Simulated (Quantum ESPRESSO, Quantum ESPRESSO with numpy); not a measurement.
# Band extrema and thermoelectric coefficients of SiC (2H polytype, cell built by hand), part 6 of 6

How do electrons and holes move in SiC (2H polytype, cell built by hand)? Find the band edges, their curvature and the transport coefficients against doping.

Quantum ESPRESSO 7.5; DFT PBEsol, scalar-relativistic, plane waves, GBRV ultrasoft pseudopotentials.

So far. Step 4 (Ground state): At this level the gap is 2.12 eV on the k-mesh of the self-consistent run, which can miss the band edges. Step 6 (Bands along a path): On this path the gap is indirect, 2.12 eV, with the valence top at Γ and the conduction bottom at K. The least direct gap is 3.86 eV. The relaxed cell has a = 3.076, c = 5.047 Å (conventional setting).

### Step 9. Curvature at the band edges

The curvature is taken from levels at small steps around each extremum, in 13 directions and at two step lengths.

Input file bands.in:

```
 &control
  verbosity = 'high'
    calculation='bands',
    prefix='x',
    outdir='./tmp',
    pseudo_dir='./pseudo',
 /
 &system
  nbnd = 18
    ibrav=0,
    nat=4,
    ntyp=2,
    ecutwfc=45.0,
    ecutrho=270.0,
    occupations='fixed',
 /
 &electrons
  diago_full_acc = .true.
  diago_thr_init = 1.0d-9
    conv_thr=1.0d-12,
    mixing_beta=0.7,
    electron_maxstep=100,
 /
ATOMIC_SPECIES
 Si     28.0850  Si.upf
 C      12.0110  C.upf
CELL_PARAMETERS angstrom
     3.075688332    0.000000000    0.000000000
    -1.537844166    2.663624230    0.000000000
     0.000000000    0.000000000    5.047135235
ATOMIC_POSITIONS crystal
 Si     0.333333333   0.666666667  -0.000409093
 Si     0.666666667   0.333333333   0.499590907
 C      0.333333333   0.666666667   0.375409093
 C      0.666666667   0.333333333   0.875409093
K_POINTS crystal
 212
   0.333333333  0.333333333  0.000000000 1
   0.352913773  0.323543113  0.000000000 1
   0.333333333  0.350290492  0.000000000 1
   0.333333333  0.333333333  0.032131061 1
   0.347178795  0.338401124  0.000000000 1
   0.347178795  0.314420081  0.000000000 1
   0.347178795  0.326410602  0.022720091 1
   0.347178795  0.326410602 -0.022720091 1
      [... 204 more points cut here ...]
```

Run with:

```console
$ OMP_NUM_THREADS=1 mpirun -n 4 pw.x -nk 4 -in bands.in > bands.out
```

Output:

```text
[banner, memory and clock lines left out]
Program PWSCF v.7.5

     Atomic positions and unit cell read from directory:
     ./tmp/x.save/

     Message from routine setup:
     using ibrav=0 with symmetry is DISCOURAGED, use correct ibrav instead

     G-vector sticks info

     bravais-lattice index     =            0
     lattice parameter (alat)  =       5.8122  a.u.
     unit-cell volume          =     279.0338 (a.u.)^3
     number of atoms/cell      =            4
     number of atomic types    =            2
     number of electrons       =        16.00
     number of Kohn-Sham states=           18
     kinetic-energy cutoff     =      45.0000  Ry
     charge density cutoff     =     270.0000  Ry
     Exchange-correlation= SLA  PW   PSX  PSC
                           (   1   4  10   8   0   0   0)

     celldm(1)=   5.812209  celldm(2)=   0.000000  celldm(3)=   0.000000
     celldm(4)=   0.000000  celldm(5)=   0.000000  celldm(6)=   0.000000

     crystal axes: (cart. coord. in units of alat)
               a(1) = (   1.000000   0.000000   0.000000 )
               a(2) = (  -0.500000   0.866025   0.000000 )
               a(3) = (   0.000000   0.000000   1.640977 )

     reciprocal axes: (cart. coord. in units 2 pi/alat)
               b(1) = (  1.000000  0.577350 -0.000000 )
               b(2) = (  0.000000  1.154701  0.000000 )
               b(3) = (  0.000000 -0.000000  0.609393 )

     PseudoPot. # 1 for Si read from file:
     ./pseudo/Si.upf
     Pseudo is Ultrasoft + core correction, Zval =  4.0
     Using radial grid of  899 points,  6 beta functions with:
                l(1) =   0
                l(2) =   0
                l(3) =   1
                l(4) =   1
                l(5) =   2
                l(6) =   2
     Q(r) pseudized with  8 coefficients,  rinner =    0.900   0.900   0.900
                                                       0.900   0.900

     PseudoPot. # 2 for C  read from file:
     ./pseudo/C.upf
     Pseudo is Ultrasoft + core correction, Zval =  4.0
     Using radial grid of  721 points,  4 beta functions with:
                l(1) =   0
                l(2) =   0
                l(3) =   1
                l(4) =   1
     Q(r) pseudized with  8 coefficients,  rinner =    1.100   1.100   1.100

     atomic species   valence    mass     pseudopotential
     Si                4.00    28.08500     Si( 1.00)
     C                 4.00    12.01100     C ( 1.00)

     12 Sym. Ops. (no inversion) found ( 6 have fractional translation)

   Cartesian axes

     site n.     atom                  positions (alat units)
         1        Si     tau(   1) = (  -0.0000000   0.5773503  -0.0006713  )
         2        Si     tau(   2) = (   0.5000000   0.2886751   0.8198174  )
         3        C      tau(   3) = (  -0.0000000   0.5773503   0.6160379  )
         4        C      tau(   4) = (   0.5000000   0.2886751   1.4365266  )

   Crystallographic axes

     site n.     atom                  positions (cryst. coord.)
         1        Si     tau(   1) = (  0.3333333  0.6666667 -0.0004091  )
         2        Si     tau(   2) = (  0.6666667  0.3333333  0.4995909  )
         3        C      tau(   3) = (  0.3333333  0.6666667  0.3754091  )
         4        C      tau(   4) = (  0.6666667  0.3333333  0.8754091  )

     number of k points=   212
                       cart. coord. in units 2pi/alat
        k(    1) = (   0.3333333   0.5773503   0.0000000), wk =   0.0094340
        k(    2) = (   0.3529138   0.5773503   0.0000000), wk =   0.0094340
        k(    3) = (   0.3333333   0.5969307   0.0000000), wk =   0.0094340
        k(    4) = (   0.3333333   0.5773503   0.0195804), wk =   0.0094340
        k(    5) = (   0.3471788   0.5911957   0.0000000), wk =   0.0094340
        k(    6) = (   0.3471788   0.5635048   0.0000000), wk =   0.0094340
        [...]

                       cryst. coord.
        k(    1) = (   0.3333333   0.3333333   0.0000000), wk =   0.0094340
        k(    2) = (   0.3529138   0.3235431   0.0000000), wk =   0.0094340
        k(    3) = (   0.3333333   0.3502905   0.0000000), wk =   0.0094340
        k(    4) = (   0.3333333   0.3333333   0.0321311), wk =   0.0094340
        k(    5) = (   0.3471788   0.3384011   0.0000000), wk =   0.0094340
        k(    6) = (   0.3471788   0.3144201   0.0000000), wk =   0.0094340
        [...]

     Dense  grid:    20857 G-vectors     FFT dimensions: (  32,  32,  50)

     Smooth grid:    11417 G-vectors     FFT dimensions: (  25,  25,  48)

     Dynamical RAM for                 wfc:       0.39 MB

     Dynamical RAM for     wfc (w. buffer):       0.39 MB

     Dynamical RAM for           str. fact:       0.64 MB

     Dynamical RAM for           local pot:       0.00 MB

     Dynamical RAM for          nlocal pot:       1.13 MB

     Dynamical RAM for                qrad:       2.64 MB

     Dynamical RAM for          rho,v,vnew:       2.13 MB

     Dynamical RAM for           G-vectors:       1.28 MB

     Dynamical RAM for          h,s,v(r/c):       0.06 MB

     Dynamical RAM for          <psi|beta>:       0.01 MB

     Dynamical RAM for                 psi:       0.78 MB

     Dynamical RAM for                hpsi:       0.78 MB

     Dynamical RAM for                spsi:       0.78 MB

     Dynamical RAM for      wfcinit/wfcrot:       0.79 MB

     Dynamical RAM for           addusdens:      15.20 MB

     The potential is recalculated from file :
     ./tmp/x.save/charge-density

     Starting wfcs are   16 randomized atomic wfcs +    2 random wfcs

     Band Structure Calculation
     Davidson diagonalization with overlap

     Computing kpt #:     1  of    53 on this pool

     Computing kpt #:     2  of    53 on this pool

     Computing kpt #:     3  of    53 on this pool

     Computing kpt #:     4  of    53 on this pool

     Computing kpt #:     5  of    53 on this pool

     Computing kpt #:     6  of    53 on this pool

     Computing kpt #:     7  of    53 on this pool

     Computing kpt #:     8  of    53 on this pool

     Computing kpt #:     9  of    53 on this pool

     Computing kpt #:    10  of    53 on this pool

     Computing kpt #:    11  of    53 on this pool

     Computing kpt #:    12  of    53 on this pool

     Computing kpt #:    13  of    53 on this pool

     Computing kpt #:    14  of    53 on this pool

     Computing kpt #:    15  of    53 on this pool

     Computing kpt #:    16  of    53 on this pool

[...]
Computing kpt #:    46  of    53 on this pool

     Computing kpt #:    47  of    53 on this pool

     Computing kpt #:    48  of    53 on this pool

     Computing kpt #:    49  of    53 on this pool

     Computing kpt #:    50  of    53 on this pool

     Computing kpt #:    51  of    53 on this pool

     Computing kpt #:    52  of    53 on this pool

     Computing kpt #:    53  of    53 on this pool

     ethr =  1.00E-09,  avg # of iterations = 32.4

     End of band structure calculation

          k = 0.3333 0.5774 0.0000 (  1428 PWs)   bands (ev):

    -1.4905  -1.4905   2.7414   3.2913   3.2913   5.4741   5.4741   5.6881
    11.6816  17.6136  18.3308  18.3308  19.1641  19.1641  21.0347  21.0347
    21.8613  23.8016

          k = 0.3529 0.5774 0.0000 (  1424 PWs)   bands (ev):

    -1.6216  -1.3694   2.7463   3.1701   3.4199   5.3291   5.6166   5.7072
    11.6957  17.5611  18.2224  18.4222  19.0945  19.2344  21.0451  21.0516
    21.8386  23.5952

          k = 0.3333 0.5969 0.0000 (  1424 PWs)   bands (ev):

    -1.6161  -1.3747   2.7418   3.1865   3.4069   5.3340   5.6114   5.7082
    11.6958  17.5531  18.2196  18.4305  19.1073  19.2246  21.0298  21.0689
    21.8314  23.6292

          k = 0.3333 0.5774 0.0196 (  1428 PWs)   bands (ev):

    -1.4879  -1.4879   2.7462   3.2654   3.2654   5.5063   5.5063   5.6739
    11.7050  17.6098  18.2326  18.2326  19.2172  19.2172  21.0727  21.0727
    21.8533  23.8079

     [... levels at further points cut ...]
          k = 0.0085-0.0085-0.0085 (  1395 PWs)   bands (ev):

    -6.0272  -2.4278   0.8028   8.2228   8.2312   9.4390   9.5511   9.5572
    14.3102  15.7211  16.1491  16.1554  17.2382  18.4426  18.4536  20.7708
    20.8573  20.8813

     XML data file, pseudopotentials, collected wavefunctions
```

The job ended after 15 s (4 MPI ranks of Intel Xeon at 2.70GHz, shared host; peak memory 0.08 GiB; 60 s of CPU time).

Numbers from this step:

- gap: 2.123 eV
- least direct gap at the extrema: 3.859 eV

Principal masses from central differences at 0.008 and 0.03 1/Å; none where several bands meet, where no mass tensor could be fitted or where the gap at the point is too small for a parabola; 0.04 and 0.08 1/Å away from Γ, extrapolated to zero step, since the plane-wave count jumps with k; further search points (duplicates, points on the flank of a listed extremum, points without a mass tensor) are left out. Band extrema:

| band | point | k1 | k2 | k3 | valleys in the zone | degeneracy | E - E_VBM (eV) | direct gap there (eV) | m1 (m_e) | m2 (m_e) | m3 (m_e) | DOS mass of one valley (m_e) | conductivity mass (m_e) | non-parabolicity (1/eV) |
| --- | --- | --- | --- | --- | --- | --- | --- | --- | --- | --- | --- | --- | --- | --- |
| conduction | K | 0.3333 | 0.3333 | 0 | 2 | 1 | 2.123 | 5.994 | 0.259 | 0.427 | 0.427 | 0.362 | 0.351 | - |
| conduction | M | 0 | -0.5 | 0 | 3 | 1 | 2.657 | 3.859 | 0.137 | 0.947 | 1.06 | 0.517 | 0.323 | - |
| valence | Γ | 0 | 0 | 0 | 1 | 2 | 0 | 4.742 | - | - | - | - | - | - |

Cartesian directions of the cell. Directional masses, by row:

| band | point | branch from the edge | offset from the edge (eV) | m along 100 (m_e) | m along 010 (m_e) | m along 001 (m_e) | m along 110 (m_e) | m along 101 (m_e) | m along 011 (m_e) | m along 111 (m_e) |
| --- | --- | --- | --- | --- | --- | --- | --- | --- | --- | --- |
| conduction | K | 1 | 0 | 0.427 | 0.427 | 0.259 | 0.427 | 0.323 | 0.323 | 0.351 |
| conduction | M | 1 | 0 | 0.137 | 0.947 | 1.06 | 0.24 | 0.243 | 1 | 0.323 |
| valence | Γ | 1 | 0 | 2.44 | 2.47 | 1.53 | 2.46 | 1.89 | 1.89 | 2.05 |
| valence | Γ | 2 | 0 | 0.32 | 0.32 | 1.53 | 0.32 | 0.53 | 0.53 | 0.435 |
| valence | Γ | 3 | 0.1124 | 1.37 | 1.37 | 0.204 | 1.37 | 0.353 | 0.351 | 0.465 |

The band alignment (eV, zero at the valence-band maximum):

|  | energy (eV) |
| --- | --- |
| conduction K | 2.12 |
| conduction M | 2.66 |
| conduction general | 2.89 |
| valence Γ | 0.00 |
| valence Γ | 0.00 |
| valence Γ | -0.11 |

The refined gap is 2.123 eV, within a few meV of the value on the ground-state mesh.

### Step 10. Boltzmann transport at constant relaxation time

The bands are interpolated by star functions and summed on a fine mesh. With rigid bands and one relaxation time τ, the Seebeck coefficient is free of τ and the conductivities scale with it.

This step: DFT PBEsol, scalar-relativistic, plane waves, GBRV ultrasoft pseudopotentials (Quantum ESPRESSO with numpy post-processing).

Numbers from this step:

```
hole density-of-states mass at 300 K     : 2.15 m_e, all valleys
electron density-of-states mass at 300 K : 0.592 m_e, all valleys; rough where light
gap used                                 : 2.123 eV
```

Rigid bands, constant relaxation time; rows that the mesh does not resolve are left out; y agrees with x. Transport, by row, the first 40 of 47 rows:

| T (K) | doping (cm^-3, + holes) | mu - E_VBM (eV) | S x (uV/K) | S z (uV/K) | sigma/tau x (1/(Ω m s)) | sigma/tau z (1/(Ω m s)) | kappa_e/tau x (W/(m K s)) | kappa_e/tau z (W/(m K s)) | S² sigma/tau x (W/(m K² s)) | S² sigma/tau z (W/(m K² s)) | R_H, B along z (cm³/C) | Lorenz number (1e-8 V²/K²) | conductivity mass (m_e) | minority/majority carriers | mean S with tau ~ 1/DOS (uV/K) |
| --- | --- | --- | --- | --- | --- | --- | --- | --- | --- | --- | --- | --- | --- | --- | --- |
| 300 | -1.00e21 | 2.684 | -36.3 | -25.9 | 5.77e19 | 8.85e19 | 4.51e14 | 6.48e14 | 7.61e10 | 5.95e10 | -0.00586 | 2.53 | 0.414 | 6.30e-47 | 7.6 |
| 300 | -3.00e20 | 2.398 | -37 | -37.6 | 1.89e19 | 3.03e19 | 1.34e14 | 2.13e14 | 2.59e10 | 4.28e10 | -0.0207 | 2.35 | 0.372 | 1.30e-41 | -18.7 |
| 300 | -1.00e20 | 2.252 | -77.2 | -74.3 | 6.58e18 | 1.07e19 | 4.36e13 | 7.10e13 | 3.92e10 | 5.88e10 | -0.0615 | 2.21 | 0.355 | 1.10e-38 | -52 |
| 300 | -1.00e19 | 2.127 | -235.3 | -229.2 | 6.45e17 | 1.12e18 | 3.67e12 | 6.21e12 | 3.57e10 | 5.86e10 | -0.613 | 1.88 | 0.351 | 1.50e-35 | -197.6 |
| 300 | -3.00e18 | 2.091 | -335.2 | -328.8 | 1.92e17 | 3.36e17 | 1.07e12 | 1.82e12 | 2.16e10 | 3.63e10 | -2.05 | 1.83 | 0.352 | 2.00e-34 | -295.5 |
| 300 | -1.00e18 | 2.061 | -428.7 | -422.3 | 6.40e16 | 1.12e17 | 3.55e11 | 6.02e11 | 1.18e10 | 2.00e10 | -6.14 | 1.82 | 0.352 | 1.90e-33 | -388.4 |
| 300 | -1.00e17 | 2 | -626.7 | -620.2 | 6.39e15 | 1.12e16 | 3.53e10 | 6.00e10 | 2.51e9 | 4.31e9 | -61.4 | 1.82 | 0.352 | 2.00e-31 | -586.1 |
| 300 | 1.00e17 | 0.1725 | 783.3 | 785.1 | 2.30e15 | 1.91e15 | 1.27e10 | 1.18e10 | 1.41e9 | 1.18e9 | 98.9 | 1.91 | 1.3 | 2.00e-31 | 743.8 |
| 300 | 1.00e18 | 0.1129 | 584.9 | 586.8 | 2.30e16 | 1.91e16 | 1.27e11 | 1.18e11 | 7.86e9 | 6.59e9 | 9.88 | 1.91 | 1.3 | 2.00e-33 | 545.4 |
| 300 | 3.00e18 | 0.0842 | 490.3 | 492.4 | 6.90e16 | 5.74e16 | 3.83e11 | 3.56e11 | 1.66e10 | 1.39e10 | 3.29 | 1.91 | 1.3 | 2.20e-34 | 450.9 |
| 300 | 1.00e19 | 0.0521 | 386.9 | 389.4 | 2.31e17 | 1.92e17 | 1.29e12 | 1.20e12 | 3.45e10 | 2.91e10 | 0.98 | 1.92 | 1.29 | 1.90e-35 | 347.7 |
| 300 | 3.00e19 | 0.021 | 293.4 | 297 | 6.97e17 | 5.78e17 | 3.95e12 | 3.66e12 | 6.00e10 | 5.10e10 | 0.321 | 1.95 | 1.29 | 1.90e-36 | 254.5 |
| 300 | 1.00e20 | -0.0195 | 194.5 | 201.5 | 2.37e18 | 1.96e18 | 1.41e13 | 1.30e13 | 8.96e10 | 7.96e10 | 0.0914 | 2.05 | 1.26 | 1.20e-37 | 157 |
| 300 | 3.00e20 | -0.0734 | 117.8 | 129.6 | 7.18e18 | 6.18e18 | 4.72e13 | 4.33e13 | 9.97e10 | 1.04e11 | 0.0271 | 2.23 | 1.23 | 4.90e-39 | 83.8 |
| 300 | 1.00e21 | -0.1766 | 65.5 | 71.9 | 2.43e19 | 2.41e19 | 1.71e14 | 1.67e14 | 1.04e11 | 1.25e11 | 0.00689 | 2.33 | 1.16 | 2.70e-41 | 43.8 |
| 600 | -1.00e21 | 2.67 | -69.9 | -48.1 | 5.95e19 | 8.68e19 | 1.02e15 | 1.31e15 | 2.90e11 | 2.01e11 | -0.00565 | 2.71 | 0.411 | 7.90e-24 | 3.1 |
| 600 | -3.00e20 | 2.39 | -74.5 | -74.5 | 1.87e19 | 2.98e19 | 2.60e14 | 4.08e14 | 1.03e11 | 1.65e11 | -0.0207 | 2.31 | 0.378 | 5.90e-21 | -41.1 |
| 600 | -1.00e20 | 2.237 | -135.9 | -133.6 | 6.48e18 | 1.05e19 | 7.90e13 | 1.28e14 | 1.20e11 | 1.87e11 | -0.0617 | 2.04 | 0.361 | 3.40e-19 | -99 |
| 600 | -3.00e19 | 2.136 | -226.3 | -222.1 | 1.95e18 | 3.22e18 | 2.21e13 | 3.64e13 | 1.00e11 | 1.59e11 | -0.205 | 1.88 | 0.356 | 7.90e-18 | -185.4 |
| 600 | -1.00e19 | 2.068 | -317.1 | -312.2 | 6.50e17 | 1.08e18 | 7.16e12 | 1.18e13 | 6.54e10 | 1.05e11 | -0.614 | 1.83 | 0.355 | 8.90e-17 | -274.5 |
| 600 | -3.00e18 | 2.002 | -419.5 | -414.3 | 1.95e17 | 3.25e17 | 2.13e12 | 3.52e12 | 3.43e10 | 5.58e10 | -2.05 | 1.81 | 0.355 | 1.10e-15 | -376.1 |
| 600 | -1.00e18 | 1.944 | -513.8 | -508.5 | 6.49e16 | 1.08e17 | 7.06e11 | 1.17e12 | 1.71e10 | 2.80e10 | -6.14 | 1.81 | 0.355 | 9.80e-15 | -470.2 |
| 600 | -1.00e17 | 1.824 | -712 | -706.8 | 6.49e15 | 1.08e16 | 7.05e10 | 1.17e11 | 3.29e9 | 5.42e9 | -61.4 | 1.8 | 0.355 | 9.90e-13 | -668.4 |
| 600 | 1.00e17 | 0.3953 | 875.2 | 888.4 | 2.39e15 | 2.13e15 | 2.85e10 | 2.75e10 | 1.83e9 | 1.68e9 | 82.2 | 2.04 | 1.22 | 9.90e-13 | 827 |
| 600 | 1.00e18 | 0.2761 | 676.8 | 690 | 2.39e16 | 2.13e16 | 2.85e11 | 2.75e11 | 1.09e10 | 1.02e10 | 8.21 | 2.04 | 1.22 | 9.90e-15 | 628.6 |
| 600 | 3.00e18 | 0.2191 | 582.2 | 595.4 | 7.16e16 | 6.40e16 | 8.57e11 | 8.27e11 | 2.43e10 | 2.27e10 | 2.74 | 2.04 | 1.22 | 1.10e-15 | 534 |
| 600 | 1.00e19 | 0.1562 | 478.7 | 492 | 2.39e17 | 2.14e17 | 2.86e12 | 2.76e12 | 5.47e10 | 5.17e10 | 0.819 | 2.05 | 1.22 | 9.70e-17 | 430.7 |
| 600 | 3.00e19 | 0.0976 | 384.9 | 398.2 | 7.17e17 | 6.43e17 | 8.64e12 | 8.32e12 | 1.06e11 | 1.02e11 | 0.271 | 2.05 | 1.22 | 1.00e-17 | 337 |
| 600 | 1.00e20 | 0.0288 | 284 | 297.6 | 2.40e18 | 2.17e18 | 2.93e13 | 2.82e13 | 1.94e11 | 1.92e11 | 0.0796 | 2.08 | 1.21 | 8.30e-19 | 237.1 |
| 600 | 3.00e20 | -0.0457 | 197.8 | 211 | 7.25e18 | 6.75e18 | 9.13e13 | 8.77e13 | 2.84e11 | 3.00e11 | 0.0252 | 2.12 | 1.19 | 6.50e-20 | 153.8 |
| 600 | 1.00e21 | -0.1637 | 118.9 | 126.8 | 2.46e19 | 2.47e19 | 3.23e14 | 3.21e14 | 3.48e11 | 3.96e11 | 0.00692 | 2.18 | 1.15 | 2.00e-21 | 85.1 |
| 900 | -1.00e21 | 2.646 | -104.7 | -73.4 | 6.12e19 | 8.44e19 | 1.66e15 | 1.93e15 | 6.70e11 | 4.55e11 | -0.00542 | 2.82 | 0.409 | 5.80e-16 | -5.9 |
| 900 | -3.00e20 | 2.373 | -117.4 | -110.4 | 1.85e19 | 2.92e19 | 4.34e14 | 5.97e14 | 2.54e11 | 3.56e11 | -0.0205 | 2.46 | 0.383 | 6.60e-14 | -61.7 |
| 900 | -1.00e20 | 2.208 | -183.7 | -179.3 | 6.36e18 | 1.02e19 | 1.26e14 | 1.87e14 | 2.15e11 | 3.28e11 | -0.0616 | 2.13 | 0.369 | 1.70e-12 | -133.9 |
| 900 | -3.00e19 | 2.084 | -278 | -273.2 | 1.92e18 | 3.12e18 | 3.55e13 | 5.41e13 | 1.49e11 | 2.33e11 | -0.205 | 1.99 | 0.364 | 2.70e-11 | -228 |
| 900 | -1.00e19 | 1.989 | -370 | -365 | 6.43e17 | 1.05e18 | 1.16e13 | 1.78e13 | 8.80e10 | 1.39e11 | -0.615 | 1.95 | 0.362 | 2.80e-10 | -319.7 |
| 900 | -3.00e18 | 1.893 | -472.8 | -467.7 | 1.93e17 | 3.15e17 | 3.45e12 | 5.31e12 | 4.31e10 | 6.88e10 | -2.05 | 1.94 | 0.362 | 3.20e-9 | -422.3 |
| 900 | -1.00e18 | 1.807 | -567.3 | -562.1 | 6.43e16 | 1.05e17 | 1.15e12 | 1.77e12 | 2.07e10 | 3.32e10 | -6.15 | 1.93 | 0.362 | 2.90e-8 | -516.7 |
| 900 | -1.00e17 | 1.628 | -765.6 | -760.4 | 6.43e15 | 1.05e16 | 1.15e11 | 1.77e11 | 3.77e9 | 6.07e9 | -61.5 | 1.93 | 0.362 | 2.90e-6 | -715 |
| 900 | 1.00e17 | 0.64 | 932.8 | 945.7 | 2.43e15 | 2.31e15 | 4.37e10 | 4.31e10 | 2.11e9 | 2.07e9 | 75.2 | 2.02 | 1.18 | 2.90e-6 | 881.9 |

Mean of the diagonal. Seebeck coefficient against p-type doping:

| p-type doping (cm^-3) | 300 K (μV/K) | 600 K (μV/K) | 900 K (μV/K) |
| --- | --- | --- | --- |
| 1.0e17 | 784 | 880 | 937 |
| 1.0e18 | 586 | 681 | 739 |
| 3.0e18 | 491 | 587 | 644 |
| 1.0e19 | 388 | 483 | 540 |
| 3.0e19 | 295 | 389 | 446 |
| 1.0e20 | 197 | 289 | 344 |
| 3.0e20 | 122 | 202 | 254 |
| 1.0e21 | 67.7 | 122 | 163 |

The density of states has structure finer than the step of the table below, so its rows give means over 0.2 eV, whole bins alone (the curve runs from -1.5 to 3.62 eV). Peaks (eV: height): -1.42: 2.04, 3.58: 1.66.

Table of density of states by energy, zero at the valence-band maximum; means over each step:

| energy (eV) | density of states (states/eV/cell) |
| --- | --- |
| -1.4 | 1.90 |
| -1.2 | 1.54 |
| -1.0 | 1.18 |
| -0.8 | 0.961 |
| -0.6 | 0.745 |
| -0.4 | 0.587 |
| -0.2 | 0.382 |
| 0.0 | 0.0840 |
| 0.2 | 0 |
| 0.4 | 0 |
| 0.6 | 0 |
| 0.8 | 0 |
| 1.0 | 0 |
| 1.2 | 0 |
| 1.4 | 0 |
| 1.6 | 0 |
| 1.8 | 0 |
| 2.0 | 0 |
| 2.2 | 0.0311 |
| 2.4 | 0.0690 |
| 2.6 | 0.116 |
| 2.8 | 0.263 |
| 3.0 | 0.632 |
| 3.2 | 0.843 |
| 3.4 | 1.11 |

Settings: bands on 18×18×8 points, 1203 star functions (5 a point), sums on 105×105×55; no shift of the gap.

The thermal density-of-states mass of electrons, 0.59 mₑ, agrees with 0.57 mₑ from the curvature and the valley count.

### Step 11. Outcome

```yaml
gap: 2.123 eV, indirect
valence_band_maximum: Γ
conduction_band_minimum: K
electron_masses_m: 0.259, 0.427, 0.427
electron_valleys: 2
hole_masses_along_100_from_the_top_branch_down_m: 2.44, 0.32, 1.37
hole_masses_along_001_from_the_top_branch_down_m: 1.53, 1.53, 0.204
seebeck_coefficient_at_300_k_n_type_1e19_cm_minus3_x_y_z: -235, -235, -229 µV/K
seebeck_coefficient_at_300_k_p_type_1e19_cm_minus3_x_y_z: 387, 387, 389 µV/K
```

In words: SiC (2H polytype, cell built by hand) has an indirect gap of 2.12 eV at this level, from Γ to K, with conductivity masses of 0.35 mₑ (from the curvature) for electrons and 1.3 mₑ (thermal average) for holes. The conduction valley is anisotropic: its heaviest mass is 1.6 times its lightest. The valence top is 2-fold degenerate, so holes have several branches whose masses depend on direction. At 1e20 cm⁻³ and 300 K the power factor over τ is larger for holes, by a factor of 1.9; equal relaxation times are assumed, which favours heavy bands. Between 1e17 and 1e18 cm⁻³ the Seebeck coefficient of holes falls by 198 µV/K, the (k/e) ln 10 = 198 µV/K a decade of a non-degenerate gas. The Lorenz number goes from 1.91 there (1.86 for one parabolic band at constant τ) to 2.33 at 1e21 cm⁻³, near the degenerate limit of 2.44, in 1e-8 V²/K². Semilocal functionals usually give gaps that are too small, and light masses that are too light along with them. The cell was built by hand with ideal stacking and relaxed free-standing, without a substrate.

[Launcher and loader lines and one remark on files are left out of these logs.]

[Logs are printed without paths, hosts, clocks, repeated set-up lines and the standing remarks that a program may print on its own settings, such as how far it seeks lower states.]

[Hosts, paths, dates, database ids (printed as entryN), source tags and the programs' standing remarks are cut or masked in the printed files.]
